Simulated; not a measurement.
# Mg7Sc (Sc on 12 % of the Mg sites, one arrangement): core-level shifts

Wanted: how composition and neighbours shift and broaden the core lines of Mg7Sc (Sc on 12 % of the Mg sites, one arrangement).

Program: an electronic-structure code. Level of theory: DFT, LDA, plane-wave PAW, default files, scalar-relativistic. Results are calculated unless marked as measured.

**1. The structure**

The cell holds 16 atoms: 14 Mg and 2 Sc. Its edges and angles: a = 7.604 Å, b = 7.604 Å, c = 8.250 Å, α = 115.6°, β = 64.4°, γ = 86.4°. It derives from Mg and Sc. How the cell was made: random alloy; site: Mg; solute: Sc; fraction 0.125; sites picked by the rule 'random', which a small cell need not show; lattice typed at the start.

Structure file:

```cif
data_structure
_symmetry_space_group_name_H-M 'P 1'
_symmetry_Int_Tables_number 1
_cell_length_a 7.6038
_cell_length_b 7.6038
_cell_length_c 8.2496
_cell_angle_alpha 115.598
_cell_angle_beta 64.402
_cell_angle_gamma 86.416
_cell_volume 369.28
loop_
_atom_site_label
_atom_site_type_symbol
_atom_site_fract_x
_atom_site_fract_y
_atom_site_fract_z
_atom_site_occupancy
Mg1 Mg 0.87500 0.62500 0.75000 1
Mg2 Mg 0.37500 0.12500 0.75000 1
Mg3 Mg 0.25000 0.75000 0.50000 1
Mg4 Mg 0.75000 0.25000 0.50000 1
Mg5 Mg 0.62500 0.87500 0.25000 1
Mg6 Mg 0.12500 0.37500 0.25000 1
Mg7 Mg 0.50000 0.50000 0.00000 1
Sc8 Sc 0.00000 0.00000 0.00000 1
Mg9 Mg 0.33333 0.33333 0.50000 1
Mg10 Mg 0.83333 0.83333 0.50000 1
Mg11 Mg 0.70833 0.45833 0.25000 1
Mg12 Mg 0.20833 0.95833 0.25000 1
Mg13 Mg 0.08333 0.58333 0.00000 1
Mg14 Mg 0.58333 0.08333 0.00000 1
Mg15 Mg 0.95833 0.20833 0.75000 1
Sc16 Sc 0.45833 0.70833 0.75000 1
```

**2. Relaxation**

Atoms near a foreign or missing neighbour move off the ideal sites, so they are relaxed first.

The input, input.yaml:

```yaml
crystal:
  lattice:
    - [-4.7996744501, 2.7710933358, 5.2059164882]
    - [-4.7996744501, 2.7710933358, -5.2059164882]
    - [-3.1997829668, -5.5421866716, 5.2059164882]
  atoms:
    - { symbol: Mg, position: [0.875, 0.625, 0.75] }
    - { symbol: Mg, position: [0.375, 0.125, 0.75] }
    - { symbol: Mg, position: [0.25, 0.75, 0.5] }
    - { symbol: Mg, position: [0.75, 0.25, 0.5] }
    - { symbol: Mg, position: [0.625, 0.875, 0.25] }
    - { symbol: Mg, position: [0.125, 0.375, 0.25] }
    - { symbol: Mg, position: [0.5, 0.5, 0.0] }
    - { symbol: Sc, position: [0.0, 0.0, 0.0] }
    - { symbol: Mg, position: [0.3333333333, 0.3333333333, 0.5] }
    - { symbol: Mg, position: [0.8333333333, 0.8333333333, 0.5] }
    - { symbol: Mg, position: [0.7083333333, 0.4583333333, 0.25] }
    - { symbol: Mg, position: [0.2083333333, 0.9583333333, 0.25] }
    - { symbol: Mg, position: [0.0833333333, 0.5833333333, 0.0] }
    - { symbol: Mg, position: [0.5833333333, 0.0833333333, 0.0] }
    - { symbol: Mg, position: [0.9583333333, 0.2083333333, 0.75] }
    - { symbol: Sc, position: [0.4583333333, 0.7083333333, 0.75] }
kpoints:
  mp_grid: { grid: [4, 4, 4] }
scf:
  occupations: { method: fermi_dirac, width: 0.08 }
  n_extra_bands: 16
hamiltonian:
  xc: lda
  pseudopotentials: { kind: paw }
output:
  forces: true
relax:
  f_tol: 0.04
  max_steps: 35
```

Started as:

```console
$ dft run input.yaml --threads 4 --pin off --max-ram 14336MiB --backend cpu --events-out ev --progress --plain --runs-dir out
```

Numbers of over 12 decimals in the logs are rounded to 6 here.

Output:

```text
scf.n_extra_bands = 16 over 81 filled bands (N_el = 162.0): the run solves 97 bands
Engine: dft, x86_64-unknown-linux-gnu
Pseudopotentials: kind: paw
Pseudopotential: Mg, paw, valence charge 10, recommended cutoff 420 eV (normal), Mg.paw
Pseudopotential: Sc, paw, valence charge 11, recommended cutoff 420 eV (normal), Sc.paw
Functional definition: SPW92
  exchange = slater_x
  correlation = pw_c
Crystal: 16 atoms, lattice volume = 369.283 Å³
Basis set: ecut = 420 eV, 7227 PW (Γ)
Bands: 97, of which v1, the nominal top of the filled ones, is band 81 counted from 1 (80 counted from 0)
Symmetry: 2 space group operations
Space group: P-1 (ITA 2), of the structure as read, at distance tolerance 7.2e-5 Å
k-points: 36 of 64
Non-local potential: Mg, projectors of the file, l = 0: 3, l = 1: 2, l = 2: 1
Non-local potential: Sc, projectors of the file, l = 0: 3, l = 1: 2, l = 2: 3, l = 3: 1
PAW form: soft (Blöchl's): semilocal exchange-correlation on the pseudo side does not see the compensation charge
PAW frozen core: Mg, regenerated for the run's functional, and the local potential with it (the file was generated under x = pbe(κ = 0.804, μ = 0.219515), c = pbe(β = 0.066725))
PAW frozen core: Sc, regenerated for the run's functional, and the local potential with it (the file was generated under x = pbe(κ = 0.804, μ = 0.219515), c = pbe(β = 0.066725))
PAW one-centre angular grid: Mg, 110 points (default); XC on 64 Gauss nodes
PAW one-centre angular grid: Sc, 590 points (default); XC on 64 Gauss nodes
Initial density: superposition of atomic densities (neutral atoms: chi_scale 0, normalization atom), corrected by the library's trained network
Initial wavefunctions: pseudopotential atomic-orbital guess
Functional: x = slater, c = lda
SCF iter   1: F=—  HF=-30800.363085 eV  |F-HF|=—  |Δ(HF+E_count)|=         —  Δρ=6.29e-3  dr2=1.01e-1  ethr=1.77e-3  ⟨swp⟩=6.6  Hψ=12778  notcnv=0
preconditioner: auto → Kerker (q_TF=auto, 2.378 Å⁻¹)  [metal: Δε(μ)=0.005 eV  Ē_g=3.910 eV  σ=0.080 eV  W_gap=0.02  n_scr=78 (ndim 8)  ℏωp=11.3 eV  f_vac=0.000  D(μ)=11.48/eV (n_scr^D=78)]
SCF iter   2: F=—  HF=-30800.304631 eV  |F-HF|=—  |Δ(HF+E_count)|=   5.85e-2  Δρ=2.51e-3  dr2=2.39e-2  ethr=6.23e-5  ⟨swp⟩=2.6  Hψ=6546  notcnv=0  defer=4
SCF iter   3: F=—  HF=-30800.300519 eV  |F-HF|=—  |Δ(HF+E_count)|=   4.11e-3  Δρ=7.32e-4  dr2=3.09e-3  ethr=1.48e-5  ⟨swp⟩=2.1  Hψ=6425  notcnv=0  defer=4
SCF iter   4: F=—  HF=-30800.300370 eV  |F-HF|=—  |Δ(HF+E_count)|=   1.49e-4  Δρ=1.16e-4  dr2=8.35e-5  ethr=1.91e-6  ⟨swp⟩=2.0  Hψ=3809  notcnv=0  defer=4
iter 5 did not close the SCF: its close was put off for the readings that it lacked (scf_convergence_deferred on its scf_iter line)
SCF iter   5: F=-30800.300350 eV  HF=-30800.300351 eV  |F-HF|=8.59e-7  |Δ(HF+E_count)|=   1.90e-5  Δρ=2.11e-5  dr2=2.15e-6  ethr=5.16e-8  ⟨swp⟩=2.1  Hψ=4475  notcnv=0  defer=4
SCF iter   6: F=-30800.300350 eV  HF=-30800.300351 eV  |F-HF|=5.76e-8  |Δ(HF+E_count)|=   1.25e-7  Δρ=5.18e-6  dr2=1.27e-7  ethr=1.33e-9  ⟨swp⟩=2.0  Hψ=8315  notcnv=0
SCF 1 converged in 6 iterations: F = -30800.300350 eV  dr2 = 1.27e-7
  greatest PAW one-centre occupation: 1.000 electrons in one spin orbital (limit 2), on the Mg atom at site 11 (counted from 0), in its partial waves of l = 1
relax step   1: F+E_penalty+E_count = -30800.30035045 eV  Δ(F+E_penalty+E_count) = +0.000e0 eV  max|allowed force component| = 1.514e-1 eV/Å  Δτ_max = 0.0000 Å  (6 SCF iters, dr2 threshold 4.00e-5 eV, accepted)
Initial density: handed on by an earlier stage of this run
Initial wavefunctions: those handed on with the density
iter 1 solved again at ethr=7.59e-5 eV; its pass at ethr=3.10e-3 eV (dr2=1.23e-1 eV) is discarded
SCF iter   1: F=—  HF=-30800.340735 eV  |F-HF|=—  |Δ(HF+E_count)|=         —  Δρ=2.45e-3  dr2=1.15e-1  ethr=7.59e-5  ⟨swp⟩=1.0  Hψ=11083  notcnv=0
preconditioner: auto → Kerker (q_TF=auto, 2.378 Å⁻¹)  [metal: Δε(μ)=0.008 eV  Ē_g=3.918 eV  σ=0.080 eV  W_gap=0.03  n_scr=78 (ndim 8)  ℏωp=11.3 eV  f_vac=0.000  D(μ)=11.38/eV (n_scr^D=78)]
SCF iter   2: F=—  HF=-30800.332457 eV  |F-HF|=—  |Δ(HF+E_count)|=   8.28e-3  Δρ=1.16e-3  dr2=2.98e-2  ethr=7.07e-5  ⟨swp⟩=1.0  Hψ=3482  notcnv=0
SCF iter   3: F=—  HF=-30800.329172 eV  |F-HF|=—  |Δ(HF+E_count)|=   3.28e-3  Δρ=1.94e-4  dr2=4.50e-4  ethr=1.84e-5  ⟨swp⟩=2.0  Hψ=3699  notcnv=0
SCF iter   4: F=—  HF=-30800.329098 eV  |F-HF|=—  |Δ(HF+E_count)|=   7.41e-5  Δρ=5.81e-5  dr2=2.69e-5  ethr=2.78e-7  ⟨swp⟩=2.0  Hψ=4256  notcnv=0
SCF iter   5: F=—  HF=-30800.329025 eV  |F-HF|=—  |Δ(HF+E_count)|=   7.30e-5  Δρ=1.38e-5  dr2=1.29e-6  ethr=1.66e-8  ⟨swp⟩=2.0  Hψ=4467  notcnv=0
SCF iter   6: F=-30800.329025 eV  HF=-30800.329025 eV  |F-HF|=5.66e-8  |Δ(HF+E_count)|=   3.91e-7  Δρ=4.12e-6  dr2=9.80e-8  ethr=6.17e-11  ⟨swp⟩=5.0  Hψ=10755  notcnv=0
SCF 2 converged in 6 iterations: F = -30800.329025 eV  dr2 = 9.80e-8
relax step   2: F+E_penalty+E_count = -30800.32902471 eV  Δ(F+E_penalty+E_count) = -2.867e-2 eV  max|allowed force component| = 5.037e-2 eV/Å  Δτ_max = 0.0450 Å  (6 SCF iters, accepted)
SCF iter   1: F=—  HF=-30800.330958 eV  |F-HF|=—  |Δ(HF+E_count)|=         —  Δρ=3.69e-4  dr2=1.64e-3  ethr=5.14e-5  ⟨swp⟩=3.8  Hψ=5987  notcnv=0  defer=8
preconditioner: auto → Kerker (q_TF=auto, 2.378 Å⁻¹)  [metal: Δε(μ)=0.002 eV  Ē_g=3.935 eV  σ=0.080 eV  W_gap=0.01  n_scr=78 (ndim 8)  ℏωp=11.3 eV  f_vac=0.000  D(μ)=11.28/eV (n_scr^D=78)]
SCF iter   2: F=—  HF=-30800.330858 eV  |F-HF|=—  |Δ(HF+E_count)|=   9.97e-5  Δρ=2.21e-4  dr2=6.93e-4  ethr=1.01e-6  ⟨swp⟩=2.0  Hψ=4409  notcnv=0  defer=8
SCF iter   3: F=—  HF=-30800.330712 eV  |F-HF|=—  |Δ(HF+E_count)|=   1.46e-4  Δρ=4.35e-5  dr2=2.47e-5  ethr=4.28e-7  ⟨swp⟩=2.0  Hψ=4033  notcnv=0  defer=8
SCF iter   4: F=—  HF=-30800.330648 eV  |F-HF|=—  |Δ(HF+E_count)|=   6.44e-5  Δρ=1.56e-5  dr2=2.69e-6  ethr=1.52e-8  ⟨swp⟩=2.0  Hψ=4318  notcnv=0  defer=8
SCF iter   5: F=—  HF=-30800.330647 eV  |F-HF|=—  |Δ(HF+E_count)|=   5.54e-7  Δρ=3.85e-6  dr2=1.24e-7  ethr=1.66e-9  ⟨swp⟩=2.0  Hψ=4104  notcnv=0  defer=8
SCF iter   6: F=-30800.330647 eV  HF=-30800.330647 eV  |F-HF|=1.05e-8  |Δ(HF+E_count)|=   3.15e-8  Δρ=1.20e-6  dr2=1.22e-8  ethr=6.17e-11  ⟨swp⟩=4.0  Hψ=10205  notcnv=0
SCF 3 converged in 6 iterations: F = -30800.330647 eV  dr2 = 1.22e-8
relax step   3: F+E_penalty+E_count = -30800.33064734 eV  Δ(F+E_penalty+E_count) = -1.623e-3 eV  max|allowed force component| = 3.910e-3 eV/Å  Δτ_max = 0.0131 Å  (6 SCF iters, accepted)
SCF converged after 6 iterations
Free energy (F): -30800.330647 eV
Harris-Foulkes:  -30800.330647 eV  (|F-HF|=1.05e-8)
Internal energy: -30800.097109 eV  (E = F + TS)
E sigma→0 (E₀):  -30800.213878 eV
Entropy (-TS):   -0.233538 eV (-14.596 meV/atom)
Fermi energy:    5.905882 eV
--- Per-component energies (eV) ---
  E_band       = -5343.400551
  E_kinetic    = 1572.878770
  E_local      = -24378.274174  (includes V_loc(G=0)·N_el)
  E_nonlocal   = 1527.599867
  E_hartree    = 8671.267566
  E_xc         = -599.652848
  E_vxc        = -768.521848  (∫ρ·V_xc dr)
  E_paw        = -5619.540725  (= ΣΔE_a)
  E_vpaw       = -639.618082  (= ΣTr[D̂ρ^β])
  E_aug_tail   = 0.000008  (compensation charges beyond the density's cutoff)
  E_ewald      = -11977.092130
  E_core_change = 2.716556  (= ΣΔE_core)
  E_smearing   = -0.233538  (= −TS)
  E_closure    = -0.000000  (closes the sum)
  Σ components = -30800.330647   (vs F -30800.330647, Δ=0.00e0)
--- Forces (eV/Å), atoms counted from 1 ---
  atom   1  Mg     0.00390959     0.00072984     0.00091173
  atom   2  Mg    -0.00130049     0.00002360    -0.00052221
  atom   3  Mg     0.00110278     0.00075697     0.00023613
  atom   4  Mg     0.00068699    -0.00264949     0.00231513
  atom   5  Mg     0.00181159     0.00314452    -0.00212873
  atom   6  Mg    -0.00092667    -0.00121327    -0.00086135
  atom   7  Mg     0.00228646    -0.00236976    -0.00235681
  atom   8  Sc     0.00277091    -0.00096322     0.00018785
  atom   9  Mg     0.00092667     0.00121327     0.00086135
  atom  10  Mg    -0.00181159    -0.00314452     0.00212873
  atom  11  Mg    -0.00068699     0.00264949    -0.00231513
  atom  12  Mg    -0.00110278    -0.00075697    -0.00023613
  atom  13  Mg     0.00130049    -0.00002360     0.00052221
  atom  14  Mg    -0.00390959    -0.00072984    -0.00091173
  atom  15  Mg    -0.00228646     0.00236976     0.00235681
  atom  16  Sc    -0.00277091     0.00096322    -0.00018785
  max |Σ_I F_I| component: 4.34e-19 eV/Å
--- Relaxed structure (3 steps of the walk, 3 accepted, 0 SCFs on fresh bases) ---
  F+E_penalty+E_count = -30800.33064734 eV   max|allowed force component| = 3.910e-3 eV/Å
  atoms:
    - { symbol: Mg, position: [0.876180, 0.626034, 0.752036] }
    - { symbol: Mg, position: [0.372927, 0.123466, 0.751982] }
    - { symbol: Mg, position: [0.255380, 0.748858, 0.500762] }
    - { symbol: Mg, position: [0.749083, 0.253985, 0.501810] }
    - { symbol: Mg, position: [0.625841, 0.870525, 0.245670] }
    - { symbol: Mg, position: [0.118887, 0.370780, 0.249945] }
    - { symbol: Mg, position: [0.497309, 0.503914, 0.000632777] }
    - { symbol: Sc, position: [0.00147284, -0.00421993, -0.00136092] }
    - { symbol: Mg, position: [0.339446, 0.337553, 0.500055] }
    - { symbol: Mg, position: [0.832493, 0.837808, 0.504330] }
    - { symbol: Mg, position: [0.709250, 0.454349, 0.248190] }
    - { symbol: Mg, position: [0.202953, 0.959475, 0.249238] }
    - { symbol: Mg, position: [0.085406, 0.584868, -0.00198244] }
    - { symbol: Mg, position: [0.582153, 0.082299, -0.00203637] }
    - { symbol: Mg, position: [0.961024, 0.204419, 0.749367] }
    - { symbol: Sc, position: [0.456860, 0.712553, 0.751361] }
```

Elapsed: 86 s, on 4 threads of AMD EPYC (Zen 3), shared host; peak memory 1.5 GiB.

Relaxation path:

```tsv
step	energy less that of the first step (eV)	largest force component (eV/Å)
1	0.0000	0.1514
2	-0.0287	0.0504
3	-0.0303	0.0039
```

The run keeps the 2 symmetry operations that it works with, so distortions that break them were not tested.

The atoms that moved most (Å):

```tsv
atom	dx	dy	dz	length
Mg6	0.050	-0.028	-0.010	0.058
Mg9	-0.050	0.028	0.010	0.058
Mg3	-0.023	0.008	0.038	0.045
Mg12	0.023	-0.008	-0.038	0.045
Mg10	-0.031	-0.014	-0.005	0.035
Mg5	0.031	0.014	0.005	0.035
Mg7	-0.008	0.000	-0.031	0.032
Mg15	0.008	0.000	0.031	0.032
```

This step gave:

```yaml
free_energy: -30800.3306 eV
energy_at_zero_smearing: -30800.2139 eV
smearing_term_ts: 0.2335 eV
fermi_energy: 5.906 eV
symmetry_operations: 2
```

The relaxation ends 1.9 meV an atom lower, with a largest force component of 0.0039 eV/Å.

[end of part 1 of 3]

[Logs are printed without paths, hosts, clocks, repeated set-up lines and the standing remarks that a program may print on its own settings, such as how far it seeks lower states.]

[Hosts, paths, dates, database ids (printed as entryN), source tags and the programs' standing remarks are cut or masked in the printed files.]

[Maps of the electrostatic potential energy from the program leave out the sawtooth potential of an applied field or a dipole correction, so their vacuum need not be flat; work functions include it.]
